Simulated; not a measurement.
# Effective band structure of TaW2S6 (Ta on 33 % of the W sites, one arrangement), part 2 of 2

How much of the parent's band structure survives the second element in TaW2S6 (Ta on 33 % of the W sites, one arrangement)? Spin–orbit coupling is left out of the bands unless a step names it.

DFT, PBE, plane-wave PAW, default files, scalar-relativistic.

So far. Step 3 (Effective bands): The largest force component on a free atom is 0.003 eV/Å, so the atoms are at rest for these settings too. At the Fermi level the DOS is 6.18 states/eV a cell, and on the broadened curves Ta 5d holds 36 % of the total there.

The structure was built from a prototype and need not be the compound's stable phase.

## (4) Before relaxation

The unrelaxed cell shows how much of the result comes from relaxation.

File input.yaml:

```yaml
crystal:
  lattice:
    - [3.2253597618, -5.5864869803, 0.0]
    - [4.8380396428, -0.9310811634, -6.2252384269]
    - [3.2253597618, 3.7243246535, 6.2252384269]
  atoms:
    - { symbol: W, position: [0.5, 0.0, 0.0] }
    - { symbol: W, position: [0.0, 0.0, 0.0] }
    - { symbol: Ta, position: [0.6666666667, 0.3333333333, 0.3333333333] }
    - { symbol: Ta, position: [0.1666666667, 0.3333333333, 0.3333333333] }
    - { symbol: W, position: [0.8333333333, 0.6666666667, 0.6666666667] }
    - { symbol: W, position: [0.3333333333, 0.6666666667, 0.6666666667] }
    - { symbol: S, position: [0.1778333333, 0.0316666667, 0.7746666667] }
    - { symbol: S, position: [0.6778333333, 0.0316666667, 0.7746666667] }
    - { symbol: S, position: [0.3445, 0.365, 0.108] }
    - { symbol: S, position: [0.8445, 0.365, 0.108] }
    - { symbol: S, position: [0.5111666667, 0.6983333333, 0.4413333333] }
    - { symbol: S, position: [0.0111666667, 0.6983333333, 0.4413333333] }
    - { symbol: S, position: [0.37535, 0.7495, 0.0004] }
    - { symbol: S, position: [0.87535, 0.7495, 0.0004] }
    - { symbol: S, position: [0.5420166667, 0.0828333333, 0.3337333333] }
    - { symbol: S, position: [0.0420166667, 0.0828333333, 0.3337333333] }
    - { symbol: S, position: [0.7086833333, 0.4161666667, 0.6670666667] }
    - { symbol: S, position: [0.2086833333, 0.4161666667, 0.6670666667] }
kpoints:
  mp_grid: { grid: [6, 4, 4] }
scf:
  occupations: { method: fermi_dirac, width: 0.05 }
  n_extra_bands: 20
hamiltonian:
  xc: pbe
  pseudopotentials: { kind: paw }
output:
  forces: true
  stress: true
  efg: { contact_densities: true }
  dos:
    projected:
      site_lists:
        W: [0, 1, 4, 5]
        Ta: [2, 3]
        S: [6, 7, 8, 9, 10, 11, 12, 13, 14, 15, 16, 17]
    de: 0.05
    e_range: [-30, 12]
    method: { smearing: { sigma: 0.1, scheme: gaussian } }
  eigenstates:
    kpoints:
      - [0.0, 0.0, 0.0]
      - [0.0, 0.125, -0.125]
      - [0.0, 0.25, -0.25]
      - [0.0, 0.375, -0.375]
      - [0.0, 0.5, -0.5]
      - [-0.127368, 0.436316, -0.468158]
      # [... 37 more points ...]
      - [-0.15921, -0.420395, -0.261185]
      - [-0.079605, -0.4601975, -0.3805925]
    e_range: [-9.0, 4.0]
    unfold: { supercell_matrix: [[0, -2, 2], [1, -2, 0], [2, 0, -1]] }
```

Command:

```bash
$ dft run input.yaml --threads 4 --pin off --max-ram 12288MiB --backend cpu --events-out ev --progress --plain --runs-dir out
```

The job ended after 95 s (4 threads of Arm Neoverse V2, shared host; peak memory 2.1 GiB).

Numbers from this step:

```
free energy                                    : -72244.4505 eV
energy at zero smearing                        : -72244.4241 eV
smearing term TS                               : 0.05294 eV
Fermi energy                                   : 10.23 eV
pressure                                       : 0.3212 GPa
share of occupied states in no projected shell : 0.0122 of the occupied states in the window
DOS at the Fermi level                         : 6.581 states/eV/cell
```

A(k,E), total over k along the path and E. Zero: Fermi level.

Ten even steps from '_' (0.01 eV⁻¹) to '@' (3.81 eV⁻¹), each cell a mean:
```
--------==::::----::::--------::::==--------::==----::----==
@@@@@@@@##++++==::....::::--------==##@@@@##==::::::....::::
::::::::----::..::....::..__..::------::::----..::::......__
__________________::::__________....________::::....::..____
____....____________________________________________________
__::::::..__________________________________________________
::..____::..____::::::::__________..::::::::..____::::::..__
::________::::--..____..--::....::--------====----..____::::
==----::::::::..________..==++++==--::----..::--..________::
****==++==------..____..======++==::--****--....::..____..::
::--::::++==--..::--------......::++**::::**==--..::--------
****@@##::::..::....::--......::------++**--==----::::..--..
____..::++::::--++----==------..::::::..__::::::--==--====--
________..==++++++==--::......::::::______..::::::======----
__________--==::..----::----====--..________..====..--::....
________::::----====--::----::....____________..------------
____::--..____::----====..____::--::________::::--==--==--..
..::__________________..::----..__..::....::..__________..--
::____________________________________::::__________________
____________________________________________________________
____________________________________________________________
____________________________________________________________
```
Columns: k along the path (Å⁻¹) from 0 to 5.54 (not evenly spaced); rows upwards: E (eV) from -8.7 to 3.7.

Peaks of A(k,E) at the labelled points: for each region the eleven nearest the zero at most, each over 6 % of that point's highest, and the highest may be left out; weight and spread sum the levels within three half widths or 0.3 eV, so near peaks share levels. Peaks of the spectral function, the first 40 of 71 rows:

| point | weight on | E (eV) | A (1/eV) | weight near the peak | rms spread of levels (eV) |
| --- | --- | --- | --- | --- | --- |
| Γ | total | -6.62 | 2.125 | 0.995 | 0 |
| Γ | total | -2.66 | 4.175 | 1.992 | 0.032 |
| Γ | total | -1.46 | 4.218 | 2.004 | 0.065 |
| Γ | total | -0.8 | 2.51 | 1.106 | 0.059 |
| Γ | total | -0.12 | 2.084 | 0.889 | 0 |
| Γ | total | 2.8 | 4.49 | 3.146 | 0.142 |
| Γ | total | 3.58 | 1.634 | 0.717 | 0.095 |
| T | total | -5.64 | 1.802 | 0.991 | 0.065 |
| T | total | -2.68 | 4.666 | 2.99 | 0.131 |
| T | total | -1.38 | 3.337 | 1.988 | 0.107 |
| T | total | 0.88 | 2.067 | 0.94 | 0 |
| T | total | 2.92 | 5.03 | 3.501 | 0.161 |
| T | total | 3.52 | 1.325 | 1.054 | 0.182 |
| H_2 | total | -5.48 | 2.451 | 1.97 | 0.189 |
| H_2 | total | -5.16 | 2.417 | 1.891 | 0.177 |
| H_2 | total | -4.26 | 2.511 | 1.092 | 0.078 |
| H_2 | total | -3.78 | 2.392 | 1.017 | 0.107 |
| H_2 | total | -3.22 | 2.214 | 1.011 | 0.079 |
| H_2 | total | -2.2 | 2.109 | 0.974 | 0.063 |
| H_2 | total | 0.2 | 2.082 | 0.962 | 0 |
| H_2 | total | 1.96 | 1.88 | 0.86 | 0 |
| H_2 | total | 3.18 | 1.383 | 1.056 | 0.151 |
| H_2 | total | 3.44 | 1.41 | 1.118 | 0.19 |
| H_0 | total | -5.5 | 2.564 | 1.974 | 0.175 |
| H_0 | total | -5.16 | 2.428 | 1.964 | 0.175 |
| H_0 | total | -4.24 | 2.42 | 1.11 | 0.097 |
| H_0 | total | -3.78 | 2.392 | 1.027 | 0.079 |
| H_0 | total | -3.2 | 2.307 | 1.024 | 0.09 |
| H_0 | total | -2.2 | 1.955 | 0.95 | 0.051 |
| H_0 | total | 0.22 | 2.048 | 0.947 | 0 |
| H_0 | total | 1.9 | 1.586 | 0.705 | 0 |
| H_0 | total | 2.36 | 0.574 | 0.221 | 0.096 |
| H_0 | total | 3.38 | 1.49 | 0.949 | 0.135 |
| L | total | -6.34 | 2.116 | 0.976 | 0 |
| L | total | -4.88 | 2.023 | 1.003 | 0.069 |
| L | total | -4.38 | 2.208 | 0.995 | 0.081 |
| L | total | -3.24 | 2.183 | 1.001 | 0.037 |
| L | total | -1.72 | 2.145 | 0.996 | 0.079 |
| L | total | -1.14 | 2.666 | 1.906 | 0.149 |
| L | total | -0.88 | 2.481 | 1.932 | 0.16 |

The DOS has structure finer than the step of the table below, so its rows give means over 0.5 eV, whole bins alone (the curve runs from -16.3 to 3.67 eV). Peaks (eV: height): total -12.32: 26.9, -3.23: 24.5, -2.02: 25.1, 3.58: 23.2; S 3p -5.53: 10.1, -4.12: 12.9, -3.23: 16.4, -2.02: 18.1; W 5d -3.23: 5.33, -0.72: 8.06, 2.67: 12.3, 3.27: 7.84; S 3s -12.32: 21.8; Ta 5d -3.12: 2.14, -2.12: 1.82, -0.53: 2.45, 3.58: 7.36.

* holds the states left over by the projection beside any projected weight of its own, shared among the starred shells. DOS against E, zero at the Fermi level; means over each step; 7 of 9 lines; values in states/eV/cell:

| E (eV) | total | S 3p | W 5d | S 3s | Ta 5d | W 6s | W 6p* |
| --- | --- | --- | --- | --- | --- | --- | --- |
| -15.5 | 0 | 0 | 0 | 0 | 0 | 0 | 0 |
| -15.0 | 0.00590 | 6.8e-5 | 0 | 0.00339 | 0 | 0.00166 | 1.1e-6 |
| -14.5 | 1.59 | 0.0432 | 0.00443 | 0.938 | 0.00211 | 0.427 | 0.00195 |
| -14.0 | 3.10 | 0.128 | 0.0295 | 1.93 | 0.0127 | 0.675 | 0.0109 |
| -13.5 | 4.01 | 0.199 | 0.0934 | 2.75 | 0.0357 | 0.579 | 0.0229 |
| -13.0 | 9.27 | 0.356 | 0.411 | 7.50 | 0.174 | 0.445 | 0.0661 |
| -12.5 | 22.0 | 0.546 | 1.96 | 18.0 | 0.862 | 0.246 | 0.0982 |
| -12.0 | 8.02 | 0.0970 | 0.732 | 6.42 | 0.706 | 0.0201 | 0.0136 |
| -11.5 | 4.0e-4 | 0 | 3.2e-5 | 3.1e-4 | 4.3e-5 | 0 | 0 |
| -11.0 | 0 | 0 | 0 | 0 | 0 | 0 | 0 |
| -10.5 | 0 | 0 | 0 | 0 | 0 | 0 | 0 |
| -10.0 | 0 | 0 | 0 | 0 | 0 | 0 | 0 |
| -9.5 | 0 | 0 | 0 | 0 | 0 | 0 | 0 |
| -9.0 | 0 | 0 | 0 | 0 | 0 | 0 | 0 |
| -8.5 | 0 | 0 | 0 | 0 | 0 | 0 | 0 |
| -8.0 | 0 | 0 | 0 | 0 | 0 | 0 | 0 |
| -7.5 | 0 | 0 | 0 | 0 | 0 | 0 | 0 |
| -7.0 | 0.00405 | 0.00242 | 7.1e-4 | 3.0e-4 | 3.3e-4 | 1.8e-4 | 2.4e-5 |
| -6.5 | 1.15 | 0.714 | 0.167 | 0.0687 | 0.0765 | 0.0843 | 0.0103 |
| -6.0 | 7.62 | 4.78 | 1.18 | 0.350 | 0.449 | 0.580 | 0.0799 |
| -5.5 | 14.2 | 8.58 | 3.01 | 0.403 | 1.09 | 0.587 | 0.137 |
| -5.0 | 11.3 | 7.38 | 2.33 | 0.369 | 0.878 | 0.136 | 0.110 |
| -4.5 | 13.2 | 8.42 | 2.14 | 0.903 | 0.777 | 0.452 | 0.168 |
| -4.0 | 15.7 | 9.58 | 3.03 | 1.06 | 1.23 | 0.268 | 0.194 |
| -3.5 | 13.4 | 8.85 | 2.93 | 0.340 | 0.894 | 0.0757 | 0.153 |
| -3.0 | 16.4 | 10.7 | 3.52 | 0.236 | 1.55 | 0.0455 | 0.201 |
| -2.5 | 11.6 | 7.19 | 2.87 | 0.123 | 1.05 | 0.0365 | 0.178 |
| -2.0 | 21.3 | 15.5 | 3.21 | 0.509 | 1.53 | 0.0411 | 0.290 |
| -1.5 | 14.4 | 11.5 | 1.44 | 0.255 | 0.857 | 0.0202 | 0.208 |
| -1.0 | 8.90 | 4.61 | 3.18 | 0.137 | 0.608 | 0.0627 | 0.166 |
| -0.5 | 11.8 | 3.51 | 5.61 | 0.176 | 2.04 | 0.118 | 0.228 |
| 0.0 | 5.79 | 1.52 | 2.26 | 0.0803 | 1.73 | 0.0326 | 0.0997 |
| 0.5 | 1.24 | 0.387 | 0.466 | 0.0479 | 0.308 | 0.00573 | 0.0171 |
| 1.0 | 0.0891 | 0.0277 | 0.0367 | 0.00481 | 0.0175 | 7.7e-4 | 8.6e-4 |
| 1.5 | 0.0524 | 0.0171 | 0.0267 | 9.3e-4 | 0.00407 | 6.8e-4 | 0.00177 |
| 2.0 | 6.26 | 1.92 | 3.48 | 0.0988 | 0.361 | 0.0969 | 0.185 |
| 2.5 | 17.1 | 5.32 | 9.43 | 0.237 | 1.25 | 0.147 | 0.418 |
| 3.0 | 16.9 | 5.21 | 7.72 | 0.389 | 2.64 | 0.134 | 0.530 |

Maxima picked by a test of local sharpness, so broad peaks and shoulders can be missing; peaks within 0.45 eV of a curve's cut are left out. Valence peaks, by row:

| photon energy (eV) | binding energy (eV) | height (% of the maximum within 13 eV) | main shell | its share (%) |
| --- | --- | --- | --- | --- |
| 21.2 | 5.35 | 56.2 | W 5d | 52.26 |
| 21.2 | 4.15 | 68.46 | W 5d | 49.47 |
| 21.2 | 3.2 | 85.81 | W 5d | 50.76 |
| 21.2 | 2.5 | 63.69 | W 5d | 53.54 |
| 21.2 | 2.05 | 84.6 | W 5d | 43.83 |
| 21.2 | 0.7 | 100 | W 5d | 71.05 |
| 40.8 | 12.4 | 34.19 | S 3s | 43.68 |
| 40.8 | 5.35 | 49.78 | W 5d | 64.86 |
| 40.8 | 4.15 | 60.29 | W 5d | 61.72 |
| 40.8 | 3.2 | 74.72 | W 5d | 64.03 |
| 40.8 | 2.5 | 56.67 | W 5d | 66.09 |
| 40.8 | 2.05 | 70.13 | W 5d | 58.07 |
| 40.8 | 0.7 | 100 | W 5d | 78.01 |
| 900 | 12.45 | 100 | S 3s | 83.45 |
| 900 | 5.35 | 62.18 | W 5d | 40.83 |
| 900 | 4.15 | 81.29 | S 3p | 39.66 |
| 900 | 3.2 | 92.21 | S 3p | 42.26 |
| 900 | 2.05 | 95.3 | S 3p | 48.89 |
| 900 | 0.7 | 93.73 | W 5d | 65.43 |
| 1487 | 12.45 | 96.4 | S 3s | 80.61 |
| 1487 | 5.35 | 58.23 | W 5d | 50.91 |
| 1487 | 4.15 | 74.86 | W 5d | 45.64 |
| 1487 | 3.2 | 85.22 | W 5d | 51.54 |
| 1487 | 2.5 | 62.82 | W 5d | 54.74 |
| 1487 | 2.05 | 84.36 | W 5d | 44.32 |
| 1487 | 0.7 | 100 | W 5d | 71.62 |
| 5415 | 12.45 | 100 | S 3s | 80.37 |
| 5415 | 5.4 | 50.98 | W 5d | 59.54 |
| 5415 | 4.15 | 64.53 | W 5d | 54.45 |
| 5415 | 3.2 | 70.97 | W 5d | 63.65 |
| 5415 | 2.5 | 53.57 | W 5d | 66.02 |
| 5415 | 2.05 | 66.77 | W 5d | 57.59 |
| 5415 | 0.65 | 96.31 | W 5d | 75.16 |

Spectra as before, but with a recipe of its own (widths, and in some runs the light), which changes peak heights and what is resolved: Gaussian 0.1 eV, Lorentzian 0.1 eV plus 0.05 times the binding energy, unpolarised light, analyser at 54.7°, Fermi edge at 20 K; some photon energies differ too.

Levels are drawn here with a half width of 0.15 eV, so heights of A(k,E) don't compare between steps with other widths.

The two runs compared:

| quantity | this run | base run | difference |
| --- | --- | --- | --- |
| DOS at the Fermi level (states/eV/cell) | 6.5811 | 6.1816 | 0.399 |

## (5) What came out

| Quantity | Value |
| --- | --- |
| least gap of the main run, on its meshes and path | under 0.05 eV or none |
| weight of the stored levels near the edges (6 eV each way at most) held by levels of under half a state | 23 %, in 15.4 levels a point |
| strongest listed peak within 13 eV of the zero, at 1486.7 eV | 12.6 eV binding, mostly S 3s |
| strongest listed peak within 13 eV of the zero, at 21.2 eV | 2.0 eV binding, mostly S 3p |
| Ta 5d centre of the filled part | -3.83 eV (3.9 states an atom) |

In words: In TaW2S6 (Ta on 33 % of the W sites, one arrangement), 52 % of the unfolded weight of the stored levels near the edges (6 eV each way at most) lies in levels of weight 0.8 or more, which follow one band of the small cell, and 23 % in levels under 0.5; close or degenerate levels can share a band's weight without a visible splitting, and the cell has no clear gap on its mesh. At 21.2 eV the valence spectrum has its highest listed peaks within 10.8 eV at 0.7 eV (W 5d), 2.0 eV (S 3p), 3.2 eV (mixed, S 3p leading), 4.2 eV (mixed, S 3p leading) and 5.3 eV (mixed, S 3p leading). At 1486.7 eV the valence spectrum has its highest listed peaks within 13 eV at 0.7 eV (W 5d), 2.1 eV (mixed, W 5d leading), 3.2 eV (W 5d), 4.2 eV (mixed, W 5d leading) and 12.6 eV (S 3s). The shell named is the one with most of the intensity, cross sections included, not always the one with most states there. The S 3p share drops to 7 % at 40.8 eV: its radial node makes the dipole matrix element pass through a Cooper minimum near there. In the main run, from 1486.7 eV towards hard X-rays the S 3s share grows by 10 points, as its cross section falls more slowly with photon energy than those of the shells it gains on. The run has no spin polarisation and ends without a clear gap; magnetic or distorted states weren't searched for. Spin–orbit coupling is left out, which matters for the heavy atoms here. Point labels of the unfolded spectra are those of the small cell's ideal zone; band tables of other cells use their own zones, and a strained cell shifts the points a little. One cell of 18 atoms and one direction of each star were sampled; over many such cells the split levels would merge into broadened bands.

[Logs are printed without paths, hosts, clocks, repeated set-up lines and the standing remarks that a program may print on its own settings, such as how far it seeks lower states.]

[Hosts, paths, dates, database ids (printed as entryN), source tags and the programs' standing remarks are cut or masked in the printed files.]

[Maps of the electrostatic potential energy from the program leave out the sawtooth potential of an applied field or a dipole correction, so their vacuum need not be flat; work functions include it.]
